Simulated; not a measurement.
## A bimetallic surface: Hf on Al(111), quarter in the top layer, both faces

Wanted: the photoemission signature of Hf on Al(111), quarter in the top layer, both faces. Spin–orbit coupling is left out of the bands throughout.

Calculated with an electronic-structure code; DFT, PBE, plane-wave PAW, default files, scalar-relativistic.

### 1. Set-up

The cell holds 5 atoms: 5 Al. Its edges and angles: a = 2.857 Å, b = 2.857 Å, c = 23.330 Å, α = 90.0°, β = 90.0°, γ = 60.0°. It derives from Al. Vacuum lies along c.

### 2. The clean face

The clean face is the reference for what the added atoms change.

input.yaml reads:

```yaml
crystal:
  lattice:
    - [2.856711396, 0.0, 0.0]
    - [1.428355698, 2.4739846402, 0.0]
    - [0.0, 0.0, 23.3299803501]
  atoms:
    - { symbol: Al, position: [0.0, 0.0, 0.699956884] }
    - { symbol: Al, position: [0.666666667, 0.666666667, 0.599978442] }
    - { symbol: Al, position: [0.333333333, 0.333333333, 0.5] }
    - { symbol: Al, position: [0.0, 0.0, 0.400021558] }
    - { symbol: Al, position: [0.666666667, 0.666666667, 0.300043116] }
kpoints:
  mp_grid: { grid: [18, 18, 1] }
scf:
  occupations: { method: fermi_dirac, width: 0.05 }
  n_extra_bands: 12
hamiltonian:
  xc: pbe
  pseudopotentials: { kind: paw }
output:
  forces: true
  write_potential: true
  volumetric_format: []
  efg: { contact_densities: true }
  dos:
    projected: true
    de: 0.05
    e_range: [-30, 12]
    method: { smearing: { sigma: 0.1, scheme: gaussian } }
relax:
  f_tol: 0.03
  max_steps: 50
  constraints: [{ sites: [2] }]
```

The run is started by

```sh
$ dft run input.yaml --threads 4 --pin off --max-ram 12288MiB --backend cpu --events-out ev --progress --plain --runs-dir out
```

Numbers of over 12 decimals in the logs are rounded to 6 here.

Output:

```text
scf.n_extra_bands = 12 over 8 filled bands (N_el = 15.0): the run solves 20 bands
Engine: dft, x86_64-unknown-linux-gnu
Pseudopotentials: kind: paw
Pseudopotential: Al, paw, valence charge 3, recommended cutoff 420 eV (normal), Al.paw
Functional definition: PBE
  parameter kappa = 0.804
  parameter beta = 0.066725
  exchange = pbe_x(kappa = kappa, mu = beta*pi^2/3)
  correlation = pbe_c(beta = beta)
Crystal: 5 atoms, lattice volume = 164.884 Å³
Basis set: ecut = 420 eV, 3233 PW (Γ), exchange–correlation on 40×40×320 points (8 copies of the dense FFT grid, shifted against one another)
Bands: 20, of which v1, the nominal top of the filled ones, is band 8 counted from 1 (7 counted from 0)
Symmetry: 12 space group operations
Space group: P-3m1 (ITA 164), of the structure as read, at distance tolerance 5.5e-5 Å
k-points: 37 of 324
Non-local potential: Al, projectors of the file, l = 0: 2, l = 1: 2, l = 2: 1
PAW form: soft (Blöchl's): semilocal exchange-correlation on the pseudo side does not see the compensation charge
PAW one-centre angular grid: Al, 110 points (default); XC on 64 Gauss nodes
Initial density: superposition of atomic densities (neutral atoms: chi_scale 0, normalization atom), corrected by the library's trained network
Initial wavefunctions: pseudopotential atomic-orbital guess
Functional: x = pbe(κ = 0.804, μ = 0.219515), c = pbe(β = 0.066725)
SCF iter   1: F=—  HF=-2686.782543 eV  |F-HF|=—  |Δ(HF+E_count)|=         —  Δρ=1.13e-3  dr2=3.08e-2  ethr=1.77e-3  ⟨swp⟩=9.0  Hψ=5805  notcnv=0  defer=50
preconditioner: auto → LDOS  [metal: Δε(μ)=0.101 eV  Ē_g=8.796 eV  σ=0.050 eV  W_gap=0.46  n_scr=12 (ndim 8)  ℏωp=11.2 eV  f_vac=0.394  D(μ)=1.96/eV (n_scr^D=10)  β→1.0]
SCF iter   2: F=—  HF=-2686.781773 eV  |F-HF|=—  |Δ(HF+E_count)|=   7.70e-4  Δρ=3.54e-4  dr2=6.88e-4  ethr=2.06e-4  ⟨swp⟩=2.2  Hψ=1198  notcnv=0  defer=167
SCF iter   3: F=—  HF=-2686.781864 eV  |F-HF|=—  |Δ(HF+E_count)|=   9.03e-5  Δρ=9.24e-5  dr2=1.09e-4  ethr=4.59e-6  ⟨swp⟩=2.5  Hψ=936  notcnv=0  defer=167
iter 4 did not close the SCF: its close was put off for the readings that it lacked (scf_convergence_deferred on its scf_iter line)
SCF iter   4: F=-2686.781855 eV  HF=-2686.781861 eV  |F-HF|=5.93e-6  |Δ(HF+E_count)|=   3.13e-6  Δρ=1.86e-5  dr2=6.99e-6  ethr=7.24e-7  ⟨swp⟩=1.7  Hψ=710  notcnv=0  defer=167
iter 5 did not close the SCF: its close was put off for the readings that it lacked (scf_convergence_deferred on its scf_iter line)
SCF iter   5: F=-2686.781861 eV  HF=-2686.781861 eV  |F-HF|=4.93e-8  |Δ(HF+E_count)|=   3.03e-7  Δρ=3.61e-6  dr2=1.86e-8  ethr=4.66e-8  ⟨swp⟩=1.6  Hψ=638  notcnv=0  defer=167
SCF iter   6: F=-2686.781861 eV  HF=-2686.781861 eV  |F-HF|=6.79e-10  |Δ(HF+E_count)|=   5.59e-8  Δρ=9.08e-7  dr2=2.22e-9  ethr=1.24e-10  ⟨swp⟩=12.2  Hψ=5367  notcnv=0
SCF 1 converged in 6 iterations: F = -2686.781861 eV  dr2 = 2.22e-9
  greatest PAW one-centre occupation: 0.463 electrons in one spin orbital (limit 2), on the Al atom at site 4 (counted from 0), in its partial waves of l = 0
relax step   1: F+E_penalty+E_count = -2686.78186102 eV  Δ(F+E_penalty+E_count) = +0.000e0 eV  max|allowed force component| = 1.038e-1 eV/Å  Δτ_max = 0.0000 Å  (6 SCF iters, dr2 threshold 2.25e-5 eV, accepted)
Initial density: handed on by an earlier stage of this run
Initial wavefunctions: those handed on with the density
iter 1 solved again at ethr=6.50e-5 eV; its pass at ethr=3.10e-3 eV (dr2=9.75e-3 eV) is discarded
SCF iter   1: F=—  HF=-2686.786592 eV  |F-HF|=—  |Δ(HF+E_count)|=         —  Δρ=9.73e-4  dr2=9.27e-3  ethr=6.50e-5  ⟨swp⟩=2.3  Hψ=3084  notcnv=0  defer=176
preconditioner: auto → LDOS  [metal: Δε(μ)=0.077 eV  Ē_g=8.743 eV  σ=0.050 eV  W_gap=0.36  n_scr=12 (ndim 8)  ℏωp=11.2 eV  f_vac=0.391  D(μ)=2.03/eV (n_scr^D=10)  β→1.0]
SCF iter   2: F=—  HF=-2686.784945 eV  |F-HF|=—  |Δ(HF+E_count)|=   1.65e-3  Δρ=6.49e-4  dr2=2.39e-3  ethr=6.18e-5  ⟨swp⟩=2.5  Hψ=977  notcnv=0  defer=176
SCF iter   3: F=—  HF=-2686.784662 eV  |F-HF|=—  |Δ(HF+E_count)|=   2.83e-4  Δρ=1.05e-4  dr2=5.38e-5  ethr=1.59e-5  ⟨swp⟩=2.4  Hψ=829  notcnv=0  defer=176
SCF iter   4: F=—  HF=-2686.784674 eV  |F-HF|=—  |Δ(HF+E_count)|=   1.20e-5  Δρ=1.44e-5  dr2=5.96e-7  ethr=3.59e-7  ⟨swp⟩=2.3  Hψ=929  notcnv=0  defer=176
SCF iter   5: F=-2686.784675 eV  HF=-2686.784675 eV  |F-HF|=5.55e-9  |Δ(HF+E_count)|=   3.65e-7  Δρ=2.23e-6  dr2=1.23e-8  ethr=6.67e-10  ⟨swp⟩=15.2  Hψ=5156  notcnv=0
SCF 2 converged in 5 iterations: F = -2686.784675 eV  dr2 = 1.23e-8
relax step   2: F+E_penalty+E_count = -2686.78467468 eV  Δ(F+E_penalty+E_count) = -2.814e-3 eV  max|allowed force component| = 3.552e-2 eV/Å  Δτ_max = 0.0368 Å  (5 SCF iters, accepted)
SCF iter   1: F=—  HF=-2686.785099 eV  |F-HF|=—  |Δ(HF+E_count)|=         —  Δρ=2.43e-4  dr2=6.15e-4  ethr=3.50e-5  ⟨swp⟩=2.2  Hψ=1850  notcnv=0  defer=182
preconditioner: auto → LDOS  [metal: Δε(μ)=0.091 eV  Ē_g=8.754 eV  σ=0.050 eV  W_gap=0.42  n_scr=12 (ndim 8)  ℏωp=11.2 eV  f_vac=0.393  D(μ)=2.03/eV (n_scr^D=10)  β→1.0]
SCF iter   2: F=—  HF=-2686.784980 eV  |F-HF|=—  |Δ(HF+E_count)|=   1.19e-4  Δρ=1.64e-4  dr2=1.50e-4  ethr=4.10e-6  ⟨swp⟩=2.2  Hψ=1210  notcnv=0  defer=184
SCF iter   3: F=—  HF=-2686.784966 eV  |F-HF|=—  |Δ(HF+E_count)|=   1.37e-5  Δρ=2.50e-5  dr2=3.12e-6  ethr=9.97e-7  ⟨swp⟩=2.3  Hψ=772  notcnv=0  defer=184
SCF iter   4: F=—  HF=-2686.784994 eV  |F-HF|=—  |Δ(HF+E_count)|=   2.76e-5  Δρ=4.15e-6  dr2=6.02e-8  ethr=6.67e-10  ⟨swp⟩=12.7  Hψ=5216  notcnv=0
SCF iter   5: F=-2686.784994 eV  HF=-2686.784994 eV  |F-HF|=3.68e-9  |Δ(HF+E_count)|=   8.04e-9  Δρ=9.80e-7  dr2=5.52e-9  ethr=4.01e-10  ⟨swp⟩=7.1  Hψ=3457  notcnv=0
SCF 3 converged in 5 iterations: F = -2686.784994 eV  dr2 = 5.52e-9
relax step   3: F+E_penalty+E_count = -2686.78499378 eV  Δ(F+E_penalty+E_count) = -3.191e-4 eV  max|allowed force component| = 1.662e-3 eV/Å  Δτ_max = 0.0085 Å  (5 SCF iters, accepted)
NSCF: frozen V_eff on 37 k-points
the band table was solved once a step of the walk had ended and its energy, with any forces and stress, was formed, with the checks that follow a solve (5546 applications of the Hamiltonian). They found nothing against the state; the energy, forces and stress were not computed again (output.eigenvalues in the input reference)
WARN: The output density's exchange-correlation potential varies sharply where the density is thin. Do not read a vacuum level from v_tot or v_xc, or from such a field of the output density. On a cell that repeats whose density bears no net charge and no dipole along the vacuum's axis use v_es (v_loc + v_h of the components); under efield.dipole_correction with no amplitude use v_es + v_field, which holds any externa [...]
SCF converged after 5 iterations
Free energy (F): -2686.784994 eV
Harris-Foulkes:  -2686.784994 eV  (|F-HF|=3.68e-9)
Internal energy: -2686.767708 eV  (E = F + TS)
E sigma→0 (E₀):  -2686.776351 eV
Entropy (-TS):   -0.017286 eV (-3.457 meV/atom)
Fermi energy:    1.976207 eV
--- Per-component energies (eV) ---
  E_band       = -33.135916
  E_kinetic    = 109.890375
  E_local      = -2751.391134  (includes V_loc(G=0)·N_el)
  E_nonlocal   = 52.072753
  E_hartree    = 1358.105593
  E_xc         = -196.404516
  E_vxc        = -141.729358  (∫ρ·V_xc dr)
  E_paw        = -2336.526413  (= ΣΔE_a)
  E_vpaw       = -18.187043  (= ΣTr[D̂ρ^β])
  E_aug_tail   = -0.000011  (compensation charges beyond the density's cutoff)
  E_ewald      = 1077.485644
  E_smearing   = -0.017286  (= −TS)
  E_closure    = -0.000000  (closes the sum)
  Σ components = -2686.784994   (vs F -2686.784994, Δ=0.00e0)
--- Forces (eV/Å), atoms counted from 1 ---
  atom   1  Al     0.00000000     0.00000000     0.00166213
  atom   2  Al    -0.00000000     0.00000000    -0.00155887
  atom   3  Al     0.00000000    -0.00000000     0.00000000
  atom   4  Al    -0.00000000    -0.00000000     0.00155887
  atom   5  Al     0.00000000    -0.00000000    -0.00166213
  max |Σ_I F_I| component: 5.78e-18 eV/Å
--- PAW observables at the nuclei: V_zz in 10²¹ V/m², potentials from the cell's mean, atoms counted from 1 ---
  atom   1  Al V_zz =    +1.415959   η = 0.0000   by run symmetry: allowed
            electrostatic potential = -1222.492983 V   contact ρ = 10088.730991 e/Å³
  atom   2  Al V_zz =    -0.234550   η = 0.0000   by run symmetry: allowed
            electrostatic potential = -1222.616949 V   contact ρ = 10087.123565 e/Å³
  atom   3  Al V_zz =    -0.108469   η = 0.0000   by run symmetry: allowed
            electrostatic potential = -1222.651677 V   contact ρ = 10087.032974 e/Å³
  atom   4  Al V_zz =    -0.234550   η = 0.0000   by run symmetry: allowed
            electrostatic potential = -1222.616949 V   contact ρ = 10087.123565 e/Å³
  atom   5  Al V_zz =    +1.415959   η = 0.0000   by run symmetry: allowed
            electrostatic potential = -1222.492983 V   contact ρ = 10088.730991 e/Å³
--- Band table (eV; the first three rows and the last of 37) ---
  k-point 0: bands = [... 4 lower, -3.6614, -1.6090, 0.8014, 3.1397, 4.9602, 6.0615, 6.2812, 8.2580, ... 8 higher]
  k-point 1: bands = [... 4 lower, -3.5881, -1.5392, 0.8711, 3.2085, 5.0311, 6.1336, 6.3528, 8.3246, ... 8 higher]
  k-point 2: bands = [... 4 lower, -3.3688, -1.3297, 1.0795, 3.4129, 5.2411, 6.3476, 6.5645, 8.4969, ... 8 higher]
  k-point 36: bands = [... 4 lower, -0.3503, -0.3503, 0.4568, 0.4568, 0.9574, 1.7065, 2.6684, 2.6684, ... 8 higher]
--- Relaxed structure (3 steps of the walk, 3 accepted, 0 SCFs on fresh bases) ---
  F+E_penalty+E_count = -2686.78499378 eV   max|allowed force component| = 1.662e-3 eV/Å
  atoms:
    - { symbol: Al, position: [0, -1.1102230256591337e-18, 0.701173] }
    - { symbol: Al, position: [0.666667, 0.666667, 0.599752] }
    - { symbol: Al, position: [0.333333, 0.333333, 0.500000] }
    - { symbol: Al, position: [-9.053303640755594e-19, -1.110223025659132e-18, 0.400248] }
    - { symbol: Al, position: [0.666667, 0.666667, 0.298827] }
```

Run time: 3.5 s. Hardware: 4 threads of Intel Xeon Platinum 8488C (Sapphire Rapids), shared host; peak memory 0.63 GiB.

The steps of the relaxation:

| step | energy less that of the first step (eV) | largest force component (eV/Å) |
| --- | --- | --- |
| 1 | 0.0000 | 0.1038 |
| 2 | -0.0028 | 0.0355 |
| 3 | -0.0031 | 0.0017 |

The run keeps the 12 symmetry operations that it works with, so distortions that break them were not tested.

The atoms that moved most (Å):

| atom | dx | dy | dz | length |
| --- | --- | --- | --- | --- |
| Al1 | 0.000 | 0.000 | 0.028 | 0.028 |
| Al5 | 0.000 | 0.000 | -0.028 | 0.028 |
| Al4 | 0.000 | 0.000 | 0.005 | 0.005 |
| Al2 | 0.000 | 0.000 | -0.005 | 0.005 |

This step gave:

```yaml
free_energy: -2686.7850 eV
energy_at_zero_smearing: -2686.7764 eV
smearing_term_ts: 0.01729 eV
fermi_energy: 1.976 eV
symmetry_operations: 12
zero_of_energy: Fermi level
share_of_occupied_states_in_no_projected_shell: 0.0157 of the occupied states in the window
dos_at_the_fermi_level: 2.090 states/eV/cell
work_function_upper_face: 4.090 eV
work_function_lower_face: 4.090 eV
```

The DOS has structure finer than the step of the table below, so its rows give means over 0.5 eV, whole bins alone (the curve runs from -12.5 to 5.78 eV). Peaks (eV: height): total 2.27: 4.01, 2.88: 3.63, 3.38: 3.94, 4.08: 3.56, 4.47: 4.13, 5.08: 4.01, 5.47: 3.84; Al 3p -2.23: 2.50, 2.27: 2.60, 2.88: 2.36, 3.38: 2.51, 4.08: 2.27, 4.47: 2.21, 5.47: 2.24; Al 3s -5.53: 0.860, -0.93: 0.988, -0.33: 0.902, 0.68: 0.792, 1.38: 0.878, 2.27: 1.01, 3.38: 0.821.

The DOS by E, zero at the Fermi level; means over each step; values in states/eV/cell:

| E (eV) | total | Al 3p | Al 3s |
| --- | --- | --- | --- |
| -11.5 | 0 | 0 | 0 |
| -11.0 | 0.0642 | 0.0121 | 0.0521 |
| -10.5 | 0.308 | 0.109 | 0.199 |
| -10.0 | 0.531 | 0.254 | 0.277 |
| -9.5 | 0.612 | 0.346 | 0.266 |
| -9.0 | 0.748 | 0.442 | 0.304 |
| -8.5 | 0.833 | 0.513 | 0.318 |
| -8.0 | 1.03 | 0.667 | 0.359 |
| -7.5 | 1.10 | 0.698 | 0.395 |
| -7.0 | 1.18 | 0.758 | 0.417 |
| -6.5 | 1.32 | 0.873 | 0.443 |
| -6.0 | 1.12 | 0.740 | 0.375 |
| -5.5 | 1.70 | 1.07 | 0.622 |
| -5.0 | 1.39 | 0.864 | 0.514 |
| -4.5 | 1.60 | 1.04 | 0.539 |
| -4.0 | 1.54 | 1.02 | 0.498 |
| -3.5 | 1.92 | 1.34 | 0.554 |
| -3.0 | 2.01 | 1.46 | 0.517 |
| -2.5 | 1.87 | 1.45 | 0.392 |
| -2.0 | 1.71 | 1.25 | 0.434 |
| -1.5 | 1.79 | 1.27 | 0.476 |
| -1.0 | 2.34 | 1.50 | 0.759 |
| -0.5 | 2.07 | 1.33 | 0.656 |
| 0.0 | 2.25 | 1.56 | 0.582 |
| 0.5 | 2.27 | 1.48 | 0.659 |
| 1.0 | 1.98 | 1.28 | 0.561 |
| 1.5 | 2.77 | 1.75 | 0.803 |
| 2.0 | 2.76 | 1.83 | 0.668 |
| 2.5 | 1.94 | 1.24 | 0.502 |
| 3.0 | 2.83 | 1.76 | 0.644 |
| 3.5 | 3.26 | 2.02 | 0.703 |
| 4.0 | 2.67 | 1.62 | 0.482 |
| 4.5 | 3.70 | 1.97 | 0.573 |
| 5.0 | 3.40 | 1.80 | 0.498 |
| 5.5 | 3.59 | 1.93 | 0.466 |

This run's widths, added to any smearing of the DOS itself: Gaussian 0.15 eV, Lorentzian 0.1 eV plus 0.08 an eV of depth. Table of intensity by binding energy, zero at the Fermi level; values in % of the maximum within 13 eV:

| binding energy (eV) | 21.2 eV | 100 eV | 1486.7 eV | 8047.8 eV = 9251.7 eV |
| --- | --- | --- | --- | --- |
| -1.0 | 2.43 | 2.47 | 2.42 | 2.40 |
| -0.5 | 4.48 | 4.59 | 4.48 | 4.44 |
| 0.0 | 48.5 | 50.7 | 48.4 | 47.8 |
| 0.5 | 80.5 | 80.6 | 80.5 | 80.3 |
| 1.0 | 96.9 | 98.1 | 96.7 | 96.4 |
| 1.5 | 67.2 | 73.7 | 65.9 | 63.6 |
| 2.0 | 59.9 | 67.1 | 58.8 | 56.6 |
| 2.5 | 59.3 | 70.9 | 57.7 | 54.1 |
| 3.0 | 69.3 | 76.7 | 68.2 | 65.6 |
| 3.5 | 70.6 | 74.6 | 69.9 | 68.4 |
| 4.0 | 64.2 | 63.5 | 64.3 | 64.1 |
| 4.5 | 66.2 | 64.1 | 66.4 | 66.7 |
| 5.0 | 64.1 | 59.7 | 64.7 | 65.6 |
| 5.5 | 65.5 | 60.9 | 66.0 | 66.9 |
| 6.0 | 53.0 | 50.1 | 53.2 | 53.6 |
| 6.5 | 52.3 | 49.4 | 52.5 | 52.8 |
| 7.0 | 50.2 | 46.6 | 50.5 | 51.0 |
| 7.5 | 45.9 | 42.1 | 46.3 | 47.0 |
| 8.0 | 40.9 | 37.0 | 41.4 | 42.1 |
| 8.5 | 38.0 | 33.4 | 38.7 | 39.6 |
| 9.0 | 34.1 | 28.8 | 35.0 | 36.1 |
| 9.5 | 29.3 | 23.5 | 30.4 | 31.7 |
| 10.0 | 24.8 | 18.7 | 26.1 | 27.6 |
| 10.5 | 17.9 | 12.6 | 19.0 | 20.4 |
| 11.0 | 10.2 | 7.11 | 10.9 | 11.7 |
| 11.5 | - | 3.80 | 5.44 | 5.79 |
| 12.0 | - | 2.44 | 3.30 | 3.48 |
| 12.5 | - | 1.76 | 2.29 | 2.40 |

Maxima picked by a test of local sharpness, so broad peaks and shoulders can be missing; peaks within 0.45 eV of a curve's cut are left out. Valence peaks, by row, the first 40 of 53 rows:

| photon energy (eV) | binding energy (eV) | height (% of the maximum within 13 eV) | main shell | its share (%) |
| --- | --- | --- | --- | --- |
| 21.2 | 7.1 | 50.31 | Al 3s | 83.33 |
| 21.2 | 6.25 | 53.79 | Al 3s | 82.4 |
| 21.2 | 5.4 | 67.37 | Al 3s | 83.53 |
| 21.2 | 4.7 | 67 | Al 3s | 82.63 |
| 21.2 | 4.2 | 67.52 | Al 3s | 81.44 |
| 21.2 | 3.5 | 71.01 | Al 3s | 78.65 |
| 21.2 | 3 | 69.53 | Al 3s | 76.25 |
| 21.2 | 2.2 | 67.44 | Al 3s | 72.86 |
| 21.2 | 1.6 | 69.09 | Al 3s | 76.33 |
| 21.2 | 0.95 | 100 | Al 3s | 81.32 |
| 21.2 | 0.3 | 96.27 | Al 3s | 80.09 |
| 100 | 6.25 | 51.03 | Al 3p | 53.67 |
| 100 | 5.4 | 62.5 | Al 3p | 52.18 |
| 100 | 4.2 | 65.86 | Al 3p | 56.07 |
| 100 | 3.45 | 75.29 | Al 3p | 60.71 |
| 100 | 3 | 76.92 | Al 3p | 63.59 |
| 100 | 2.25 | 81.62 | Al 3p | 68.39 |
| 100 | 1.6 | 76.86 | Al 3p | 62.94 |
| 100 | 0.95 | 100 | Al 3p | 56.86 |
| 100 | 0.3 | 97.87 | Al 3p | 59.07 |
| 1487 | 7.1 | 50.67 | Al 3s | 88.31 |
| 1487 | 6.25 | 54.03 | Al 3s | 87.67 |
| 1487 | 5.35 | 68.02 | Al 3s | 88.59 |
| 1487 | 4.7 | 67.37 | Al 3s | 87.94 |
| 1487 | 4.2 | 67.83 | Al 3s | 87.07 |
| 1487 | 3.5 | 70.25 | Al 3s | 84.96 |
| 1487 | 3 | 68.4 | Al 3s | 83.14 |
| 1487 | 2.2 | 65.34 | Al 3s | 80.52 |
| 1487 | 1.6 | 67.53 | Al 3s | 83.07 |
| 1487 | 0.95 | 100 | Al 3s | 87.08 |
| 1487 | 0.3 | 96.47 | Al 3s | 86.21 |
| 8048 | 7.1 | 51.23 | Al 3s | 98.21 |
| 8048 | 6.25 | 54.32 | Al 3s | 98.1 |
| 8048 | 5.35 | 69.02 | Al 3s | 98.26 |
| 8048 | 4.75 | 67.92 | Al 3s | 98.17 |
| 8048 | 4.2 | 67.88 | Al 3s | 98.01 |
| 8048 | 3.5 | 68.77 | Al 3s | 97.63 |
| 8048 | 3 | 65.81 | Al 3s | 97.3 |
| 8048 | 2.2 | 61.18 | Al 3s | 96.79 |
| 8048 | 1.6 | 64.79 | Al 3s | 97.28 |

The planar mean, electrostatic potential oscillates, so the rows of the table below give means over windows of 2.33 Å about each position, cut where the curve ends. Its maxima inside the range that stand out by 2 % of the span (Å: eV): 8.2: -0.320, 10.5: -0.504, 12.8: -0.504, 15.2: -0.320. Its minima: 7.0: -7.28, 9.3: -7.41, 11.7: -7.38, 14.0: -7.41, 16.3: -7.28.

From the Fermi level. Planar mean, electrostatic potential against z; means over each step:

z (Å), planar mean, electrostatic potential (eV) and a bar from the least value:
```
     1.17       4.09 ##############################
     3.50       4.06 ##############################
     5.83      -0.63 ##############
     8.16      -4.47 #
    10.48      -4.63 
    12.82      -4.63 
    15.14      -4.47 #
    17.48      -0.78 #############
    19.80       4.06 ##############################
    22.13       4.09 ##############################
```

Recipe: projected DOS times atomic cross section and asymmetry factor (linear light, 0° from the polarisation), occupied states only, Fermi edge at 77 K, a Lorentzian width of 0.1 eV growing by 0.08 eV per eV of binding energy, and a resolution of 0.15 eV. Each atom is damped by exp[−depth/(λ cos θ)], θ = 45° from the normal, λ from the universal curve. Curves are cut 10 eV under the photon energy, above any shell that the free atom's threshold puts out of reach, or at the lower edge of the window: 11.2 eV at 21.2 eV, 12.6 eV at 100 eV, 12.6 eV at 1486.7 eV, 12.6 eV at 8047.8 eV and 12.6 eV at 9251.7 eV. Matrix elements of the solid and inelastic losses aren't modelled, nor non-dipole terms, which matter above 3 keV.

How the area divides among the shells (%):

| shell | 21.2 eV | 100 eV | 1486.7 eV | 8047.8 eV | 9251.7 eV |
| --- | --- | --- | --- | --- | --- |
| Al 3s | 81.3 | 43.7 | 87.0 | 98.0 | 98.3 |
| Al 3p | 18.7 | 56.3 | 13.0 | 2.0 | 1.7 |

At the Fermi level the DOS is 2.09 states/eV a cell, and on the broadened curves Al 3p holds 69 % of the total there.

(Part 1 of 5 ends here.)

[Logs are printed without paths, hosts, clocks, repeated set-up lines and the standing remarks that a program may print on its own settings, such as how far it seeks lower states.]

[Hosts, paths, dates, database ids (printed as entryN), source tags and the programs' standing remarks are cut or masked in the printed files.]

[Maps of the electrostatic potential energy from the program leave out the sawtooth potential of an applied field or a dipole correction, so their vacuum need not be flat; work functions include it.]
